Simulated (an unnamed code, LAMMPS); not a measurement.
# Glassy 50SiO2-43CaO-7P2O5 (mol %) (85 atoms) in motion, part 2 of 3

Wanted: a short trajectory of glassy 50SiO2-43CaO-7P2O5 (mol %) (85 atoms) with its pair distributions.

unnamed code; Kohn-Sham DFT, LDA, PAW (set soft_2), plane waves.

The cell: 15 Si, 13 Ca, 4 P and 53 O. The quench rate of 30 K/ps far exceeds what a furnace or splat quench reaches. The starting topology of bonds comes from the classical model. Sampling is at Γ alone, for a cell whose shortest periodic width is 11 Å.

So far. Step 3 (Dynamics at 600 K): Mean square displacement from the first frame to the last: Si 0.12 Å², Ca 0.29 Å², P 0.14 Å², O 0.23 Å².

## Step 3: Dynamics at 600 K (continued)

Table of mean square displacement by time lag:

```csv
time lag (fs),Ca (Å²),O (Å²),P (Å²),Si (Å²)
1.0,4.0e-5,9.1e-5,4.5e-5,5.5e-5
5.0,1.0e-3,0.00221,0.00109,0.00131
10.0,0.00388,0.00811,0.00394,0.00475
20.0,0.0145,0.0252,0.0114,0.0135
25.0,0.0217,0.0343,0.0149,0.0172
30.0,0.0298,0.0434,0.0182,0.0203
35.0,0.0386,0.0527,0.0216,0.0231
40.0,0.0477,0.0620,0.0250,0.0261
50.0,0.0666,0.0790,0.0320,0.0329
55.0,0.0759,0.0864,0.0357,0.0365
60.0,0.0851,0.0932,0.0398,0.0403
64.0,0.0923,0.0987,0.0435,0.0433
69.0,0.101,0.106,0.0484,0.0471
79.0,0.117,0.122,0.0583,0.0542
84.0,0.124,0.130,0.0633,0.0573
89.0,0.130,0.137,0.0687,0.0603
94.0,0.137,0.145,0.0745,0.0631
99.0,0.143,0.152,0.0806,0.0660
109.0,0.154,0.165,0.0928,0.0722
114.0,0.160,0.172,0.0989,0.0754
119.0,0.166,0.177,0.105,0.0783
```

Over the second half of 237 fs the temperature averages 609 K, falling from about 650 to 563 K (means over the first and last quarter of that half). From first frame to last Ca has the largest mean square displacement, 0.29 Å² at the end; the farthest move is 1.12 Å. The run spans 0.24 ps, too short for its means to be equilibrium values.

## Step 4: Local order late in the run

The g(r) is a mean over the second half; what follows it is taken at the last frame.

Density 2.74 g/cm³, 13.63 Å³ an atom.

Mean of 15 frames. Pair distribution functions g(r), in bins of 0.2 Å:

```csv
r (Å),total,O-O,O-Si,O-Ca,O-P,Si-Si,Si-Ca
1.40,0.16,0.00,0.02,0.00,2.67,0.00,0.00
1.60,3.32,0.00,11.95,0.00,11.82,0.00,0.00
1.80,0.26,0.00,1.18,0.00,0.00,0.00,0.00
2.00,0.07,0.00,0.00,0.35,0.00,0.00,0.00
2.20,0.58,0.03,0.00,3.01,0.00,0.00,0.00
2.40,0.94,0.90,0.00,3.10,0.00,0.00,0.00
2.60,1.56,3.38,0.00,1.25,0.00,0.00,0.00
2.80,0.89,1.77,0.03,0.65,0.00,1.64,0.36
3.00,0.76,0.86,0.30,0.49,0.14,4.14,1.03
3.20,0.88,0.93,0.58,0.57,0.36,2.72,1.77
3.40,0.97,0.89,1.17,0.48,0.75,0.00,2.25
3.60,1.06,0.79,1.17,0.82,1.41,0.00,2.86
3.80,1.04,0.73,1.59,0.97,1.31,0.20,1.20
4.00,1.10,0.74,1.85,1.13,1.20,0.63,0.71
4.20,1.10,0.71,1.69,1.16,1.27,1.40,0.74
4.40,1.04,0.89,0.96,1.31,1.56,1.14,0.82
4.60,1.04,1.12,0.79,1.29,0.97,1.73,0.73
4.80,1.11,1.29,0.74,1.33,0.86,1.40,0.92
5.00,1.00,1.27,0.82,0.96,0.49,1.08,0.55
5.20,0.95,1.14,0.82,0.94,0.99,0.72,0.64
```

Bonds by pair of elements; cutoffs follow the first minimum of g(r), held within bounds set by covalent radii, and pairs that aren't listed don't count as bonded:

```csv
pair A-B,cutoff (Å),bonds,mean length (Å),spread (Å),shortest (Å),B about A,A about B
O-Si,2.12,60,1.62,0.048,1.53,1.13,4
O-Ca,2.98,75,2.44,0.227,2.02,1.42,5.77
O-P,2.02,16,1.55,0.06,1.44,0.302,4
```

The cutoff for O-Ca falls short of the minimum of g(r), so counts run low and odd coordinations can be artefacts.

How many atoms have how many bonded neighbours:

```csv
element,mean,2,3,4,5,6,7
Ca,5.77,0,0,1,3,7,2
O,2.85,19,24,9,1,0,0
P,4,0,0,4,0,0,0
Si,4,0,0,15,0,0,0
```

Bond angles, per cent of each kind in bins of 5°:

```csv
angle (°),O-Ca-O,O-Si-O,Ca-O-Si,Ca-O-Ca,Ca-O-P
50–55,0.5,0.0,0.0,0.0,0.0
55–60,4.4,0.0,0.0,0.0,0.0
60–65,4.9,0.0,0.0,0.0,0.0
65–70,3.8,0.0,0.0,2.1,0.0
70–75,7.6,0.0,0.0,2.1,0.0
75–80,6.0,0.0,0.0,2.1,0.0
80–85,7.6,0.0,0.0,10.6,0.0
85–90,6.6,0.0,8.3,17.0,0.0
90–95,9.8,2.2,13.3,12.8,12.0
95–100,7.6,0.0,8.3,12.8,4.0
100–105,2.7,25.6,10.0,4.3,8.0
105–110,2.7,27.8,6.7,6.4,4.0
110–115,2.7,24.4,5.0,10.6,4.0
115–120,5.5,15.6,10.0,6.4,0.0
120–125,3.3,4.4,6.7,0.0,16.0
125–130,4.9,0.0,6.7,4.3,4.0
130–135,3.3,0.0,10.0,4.3,12.0
135–140,3.3,0.0,3.3,2.1,4.0
140–145,2.2,0.0,1.7,0.0,4.0
145–150,2.7,0.0,1.7,2.1,16.0
150–155,2.7,0.0,0.0,0.0,4.0
155–160,0.0,0.0,3.3,0.0,4.0
160–165,1.6,0.0,1.7,0.0,4.0
165–170,1.6,0.0,3.3,0.0,0.0
170–175,1.6,0.0,0.0,0.0,0.0
```

Bond angles (no mean is given where the spread exceeds 20°):

```csv
angle,count,mean (°),spread (°)
O-Ca-O,183,-,-
O-Si-O,90,109,6.1
Ca-O-Si,60,-,-
Ca-O-Ca,47,100,17.3
Ca-O-P,25,-,-
```

Oxygen atoms by the number of network formers (Si, P, Ge, B, Al, As, Ga) bound to them:

```csv
network formers bound to O,O atoms,per cent
0,0,0
1,30,56.6
2,23,43.4
```

Network units: each former by its oxygen neighbours and how many of them bridge to another former:

```csv
former,O neighbours,bridging O,atoms
Si,4,2,6
Si,4,3,6
Si,4,4,3
P,4,0,1
P,4,1,2
P,4,2,1
```

Bond length by coordination (bonds to H left out):

```csv
element,coordination,atoms,mean bond length (Å)
Ca,4,1,2.26
Ca,5,3,2.40
Ca,6,7,2.44
Ca,7,2,2.55
O,2,19,1.69
O,3,24,2.05
O,4,9,2.26
O,5,1,2.51
```

Rings of the network by King's shortest-path rule, up to 12 atoms, one path for each pair of neighbours; H, halogens, alkali and alkaline-earth atoms are left out, and the last column divides by all other atoms, bonded or not:

```csv
ring size (atoms),rings,per network atom
10,1,0.014
12,1,0.014
```

First main peaks of g(r), for some of the pairs, lie near 2.6 Å (O-O), 1.6 Å (O-Si), 2.3 Å (O-Ca), 1.6 Å (O-P) and 3.0 Å (Si-Si). 43 % of the oxygens bridge two formers (Si and P) and 57 % are non-bridging. Rings of 10 and 12 atoms are the most common (50 % each of those counted); sizes run from 10 to 12, where the search stops.

## Step 5: Single point at the last frame

The last frame is solved once more, with the analyses that the dynamics left out.

The input, input.yaml:

```yaml
crystal:
  lattice:
    - [10.50408, 0.0, 0.0]
    - [0.0, 10.50408, 0.0]
    - [0.0, 0.0, 10.50408]
  atoms:
    - { symbol: Si, position: [0.80743, 0.34797, 0.15925] }
    - { symbol: Si, position: [0.77976, 0.31121, 0.85848] }
    - { symbol: Si, position: [0.17189, 0.98633, 0.03047] }
    - { symbol: Si, position: [0.84898, 0.98747, 0.33271] }
    - { symbol: Si, position: [0.84256, 0.60121, 0.09761] }
    - { symbol: Si, position: [0.261, 0.24053, 0.34446] }
    - { symbol: Si, position: [0.36105, 0.98583, 0.42948] }
    - { symbol: Si, position: [0.11539, 0.86854, 0.30831] }
    - { symbol: Si, position: [0.47754, 0.59525, 0.39883] }
    - { symbol: Si, position: [0.36229, 0.38284, 0.94695] }
    - { symbol: Si, position: [0.43299, 0.09883, 0.99727] }
    - { symbol: Si, position: [0.5726, 0.47935, 0.76982] }
    - { symbol: Si, position: [0.05696, 0.59948, 0.28475] }
    - { symbol: Si, position: [0.29557, 0.49092, 0.1834] }
    - { symbol: Si, position: [0.9911, 0.21665, 0.31754] }
    - { symbol: Ca, position: [0.8817, 0.11152, 0.62037] }
    - { symbol: Ca, position: [0.25597, 0.02042, 0.72881] }
    - { symbol: Ca, position: [0.65457, 0.74564, 0.86719] }
    - { symbol: Ca, position: [0.58083, 0.81928, 0.17368] }
    - { symbol: Ca, position: [0.21538, 0.66307, 0.57874] }
    - { symbol: Ca, position: [0.56511, 0.79661, 0.56166] }
    - { symbol: Ca, position: [0.53668, 0.17674, 0.70859] }
    - { symbol: Ca, position: [0.06656, 0.54145, 0.84138] }
    - { symbol: Ca, position: [0.96427, 0.42076, 0.58243] }
    - { symbol: Ca, position: [0.80741, 0.61753, 0.39658] }
    - { symbol: Ca, position: [0.58643, 0.11397, 0.30489] }
    - { symbol: Ca, position: [0.77624, 0.08147, 0.05064] }
    - { symbol: Ca, position: [0.05967, 0.27746, 0.00365] }
    - { symbol: P, position: [0.22982, 0.29699, 0.62479] }
    - { symbol: P, position: [0.9135, 0.8042, 0.66078] }
    - { symbol: P, position: [0.62522, 0.36939, 0.50843] }
    - { symbol: P, position: [0.3091, 0.78323, 0.86637] }
    - { symbol: O, position: [0.55909, 0.38231, 0.64283] }
    - { symbol: O, position: [0.22595, 0.66323, 0.86621] }
    - { symbol: O, position: [0.68959, 0.43332, 0.85974] }
    - { symbol: O, position: [0.32025, 0.35187, 0.25433] }
    - { symbol: O, position: [0.71882, 0.17974, 0.81764] }
    - { symbol: O, position: [0.60202, 0.68049, 0.35882] }
    - { symbol: O, position: [0.01283, 0.54156, 0.41052] }
    - { symbol: O, position: [0.58722, 0.61957, 0.71131] }
    - { symbol: O, position: [0.13686, 0.1886, 0.64395] }
    - { symbol: O, position: [0.37042, 0.59424, 0.28332] }
    - { symbol: O, position: [0.97762, 0.89825, 0.37205] }
    - { symbol: O, position: [0.43559, 0.79358, 0.93614] }
    - { symbol: O, position: [0.13551, 0.90538, 0.15477] }
    - { symbol: O, position: [0.42428, 0.04832, 0.84922] }
    - { symbol: O, position: [0.3317, 0.80696, 0.71491] }
    - { symbol: O, position: [0.7719, 0.49732, 0.18036] }
    - { symbol: O, position: [0.90652, 0.1019, 0.25742] }
    - { symbol: O, position: [0.47201, 0.91205, 0.34457] }
    - { symbol: O, position: [0.43753, 0.44288, 0.82782] }
    - { symbol: O, position: [0.92541, 0.65745, 0.22008] }
    - { symbol: O, position: [0.81782, 0.74775, 0.55733] }
    - { symbol: O, position: [0.7484, 0.42974, 0.51774] }
    - { symbol: O, position: [0.13897, 0.1844, 0.26922] }
    - { symbol: O, position: [0.75379, 0.71024, 0.04581] }
    - { symbol: O, position: [0.55391, 0.03246, 0.07012] }
    - { symbol: O, position: [0.4343, 0.26022, 0.00105] }
    - { symbol: O, position: [0.06185, 0.0788, 0.98433] }
    - { symbol: O, position: [0.21769, 0.90228, 0.90908] }
    - { symbol: O, position: [0.1479, 0.52219, 0.19729] }
    - { symbol: O, position: [0.40973, 0.65823, 0.51095] }
    - { symbol: O, position: [0.83362, 0.28867, 0.01259] }
    - { symbol: O, position: [0.77638, 0.03807, 0.44979] }
    - { symbol: O, position: [0.36652, 0.12849, 0.36546] }
    - { symbol: O, position: [0.01276, 0.69207, 0.69632] }
    - { symbol: O, position: [0.96242, 0.24562, 0.46208] }
    - { symbol: O, position: [0.74821, 0.93043, 0.23354] }
    - { symbol: O, position: [0.70449, 0.25945, 0.21271] }
    - { symbol: O, position: [0.94998, 0.3391, 0.2235] }
    - { symbol: O, position: [0.21029, 0.94492, 0.40829] }
    - { symbol: O, position: [0.90729, 0.32877, 0.77298] }
    - { symbol: O, position: [0.9842, 0.92489, 0.63485] }
    - { symbol: O, position: [0.82103, 0.81731, 0.76925] }
    - { symbol: O, position: [0.53119, 0.44838, 0.42215] }
    - { symbol: O, position: [0.62023, 0.22456, 0.49151] }
    - { symbol: O, position: [0.34823, 0.26208, 0.69121] }
    - { symbol: O, position: [0.41133, 0.0098, 0.57535] }
    - { symbol: O, position: [0.14425, 0.7258, 0.33433] }
    - { symbol: O, position: [0.24945, 0.30202, 0.47706] }
    - { symbol: O, position: [0.30366, 0.05624, 0.07821] }
    - { symbol: O, position: [0.371, 0.49715, 0.05599] }
    - { symbol: O, position: [0.21435, 0.35236, 0.91696] }
    - { symbol: O, position: [0.92844, 0.5289, 0.99055] }
    - { symbol: O, position: [0.16965, 0.43848, 0.65779] }
kpoints:
  mp_grid: { grid: [1, 1, 1] }
hamiltonian:
  xc: lda
scf:
  occupations: { method: gaussian, width: 0.025 }
output:
  forces: true
  stress: true
  populations: true
  dos:
    method: { smearing: { sigma: 0.08 } }
    de: 0.1
    projected: { site_lists: { Ca: [Ca], O: [O], P: [P], Si: [Si] } }
  eigenvalues: true
  write_density: true
  write_potential: true
  volumetric_format: npy
```

Command:

```bash
$ dft run input.yaml --threads 4 --pin off --max-ram 8192MiB --backend cpu --events-out ev --progress --plain --runs-dir out
```

Numbers of over 12 decimals in the logs are rounded to 6 here.

The log of the run:

```text
[...]
Crystal: 85 atoms, lattice volume = 1158.975 Å³
Basis set: ecut = 420 eV, 22743 PW (Γ)
Bands: 349, of which v1, the nominal top of the filled ones, is band 264 counted from 1 (263 counted from 0)
Symmetry: 1 space group operations
[...]
k-points: 1
[...]
SCF iter   1: F=—  HF=-64611.366411 eV  |F-HF|=—  |Δ(HF+E_count)|=         —  Δρ=1.36e-2  dr2=1.97e0  ethr=1.77e-3  ⟨swp⟩=10.0  Hψ=2169  notcnv=0  defer=36
[...]
SCF iter  10: F=-64610.807027 eV  HF=-64610.807027 eV  |F-HF|=1.98e-8  |Δ(HF+E_count)|=   4.23e-9  Δρ=1.99e-6  dr2=6.14e-8  ethr=1.89e-11  ⟨swp⟩=23.0  Hψ=3636  notcnv=0
SCF 1 converged in 10 iterations: F = -64610.807027 eV  dr2 = 6.14e-8
[...]
SCF converged after 10 iterations
Free energy (F): -64610.807027 eV
[...]
Internal energy: -64610.807027 eV  (E = F + TS)
E sigma→0 (E₀):  -64610.807027 eV
Fermi energy:    6.160533 eV
[...]
--- Forces (eV/Å), atoms counted from 1 ---
  atom   1  Si     0.25593797     0.84827620     0.01792799
  atom   2  Si     3.03235504    -0.06086530     0.12716773
  atom   3  Si     0.63450806     1.09884780     1.49795027
  atom   4  Si     0.16777241    -3.85454757     0.88533653
  atom   5  Si     2.16121203     1.04686201    -2.71431522
  atom   6  Si     2.32998892    -0.72512857    -2.91347529
  atom   7  Si     1.61420401    -0.46111526    -0.42903658
  atom   8  Si    -0.03467897     3.28790446    -0.40013939
  atom   9  Si     0.87035031    -0.26344009    -3.70108441
  atom  10  Si    -1.39302912     0.30901820    -0.41903663
  atom  11  Si    -0.18260211    -0.77906352    -0.73214591
  atom  12  Si    -0.85997892     1.07956847    -2.44307831
  atom  13  Si    -0.06466171     3.20014181     0.14262988
  atom  14  Si     2.57312190     0.18950050     4.70815858
[...]
atom  84  O     -0.29691992     0.45859515     1.18643652
  atom  85  O      0.79414556    -1.93477191    -1.00515086
  max |Σ_I F_I| component: 2.03e-4 eV/Å
--- Stress (GPa, compression-positive) ---
       -2.563735       2.240057      -2.303922
        2.240057      -0.716806      -0.766232
       -2.303922      -0.766232      -1.505625
  P = ⅓ Tr σ = -1.5954 GPa (-15.954 kbar)
--- Band table (eV) ---
[...]
--- Löwdin populations: 85 sites ---
  site symbol       q [e]
     0     Si      2.3659
     1     Si      2.4278
     2     Si      2.3408
[...]
84      O      6.9820
  spilling = 0.015725 (of n_electrons = 528.000000)
```

It took 34 s on 4 threads of Arm Neoverse N1, shared host; peak memory 1.3 GiB.

Read from the output:

- free energy: -64610.8070 eV
- free energy per atom: -760.1271 eV/atom
- SCF cycles: 10
- pressure: -1.595 GPa
- r.m.s. force component: 1.23 eV/Å
- longest force: 5.369 eV/Å
- Fermi energy: 6.161 eV
- gap (highest filled to lowest empty level): 3.518 eV
- spilling of the projection: 0.01572

Length of the force by element:

```csv
element,coordination,atoms,mean length of the force (eV/Å),spread,least,most
Ca,all,13,0.855,0.420,0.173,1.88
O,all,53,1.68,0.821,0.262,4.24
P,all,4,3.57,0.514,2.88,4.24
Si,all,15,2.74,1.28,0.886,5.37
```

Löwdin charges by element (they lack the spilled electrons, 0.098 e an atom on average):

```csv
element,coordination,atoms,mean charge (e),spread,least,most
Ca,all,13,1.74,0.0147,1.72,1.78
O,all,53,-0.892,0.0997,-1.03,-0.746
P,all,4,2.10,0.0308,2.07,2.15
Si,all,15,1.64,0.0531,1.54,1.72
```

States in the cell by windows of 1 eV, zero at the Fermi level; the larger projections on atomic orbitals stand beside the total:

```csv
from (eV),to (eV),total,O p,Si p,O s
-18,-17,14.2,0.3,1.5,10.5
-17,-13,0.0,0.0,0.0,0.0
-13,-12,1.1,0.7,0.0,0.1
-12,-11,6.9,4.4,0.3,0.6
-11,-10,9.9,6.6,0.8,0.6
-10,-9,8.8,6.2,1.1,0.5
-9,-8,16.3,11.6,2.0,1.2
-8,-7,21.5,15.9,2.1,1.6
-7,-6,39.4,30.8,2.6,2.5
-6,-5,48.4,41.6,2.3,1.7
-5,-4,50.3,45.7,1.3,0.7
-4,-3,65.7,61.3,1.1,0.5
-3,-2,43.0,41.0,0.4,0.2
-2,-1,6.6,6.3,0.0,0.0
-1,1,0.0,0.0,0.0,0.0
1,2,2.0,0.1,0.0,0.4
2,3,4.0,0.2,0.1,0.2
3,4,22.1,1.2,1.7,1.0
4,5,50.8,2.6,4.5,1.9
```

The curve was stored every 0.10 eV, coarse against its broadening of 0.08 eV, so these counts are rough.

Between -26 and -18 eV lie 170 more states.

The stored curve holds about 502 of the 528 electrons; the rest, give or take the few that broadening carries across the Fermi level, lie in deeper levels below its range.

The levels nearest the highest filled one (over half full), pooled over k-points and spins:

```csv
level less the highest filled one (eV),occupation
-0.481,2
-0.404,2
-0.299,2
-0.230,2
-0.123,2
0,2
3.52,0
4.44,0
4.58,0
5.04,0
5.17,0
5.20,0
```

(Continued in part 3 of 3.)

[Logs are printed without paths, hosts, clocks, repeated set-up lines and the standing remarks that a program may print on its own settings, such as how far it seeks lower states.]

[Hosts, paths, dates, database ids (printed as entryN), source tags and the programs' standing remarks are cut or masked in the printed files.]
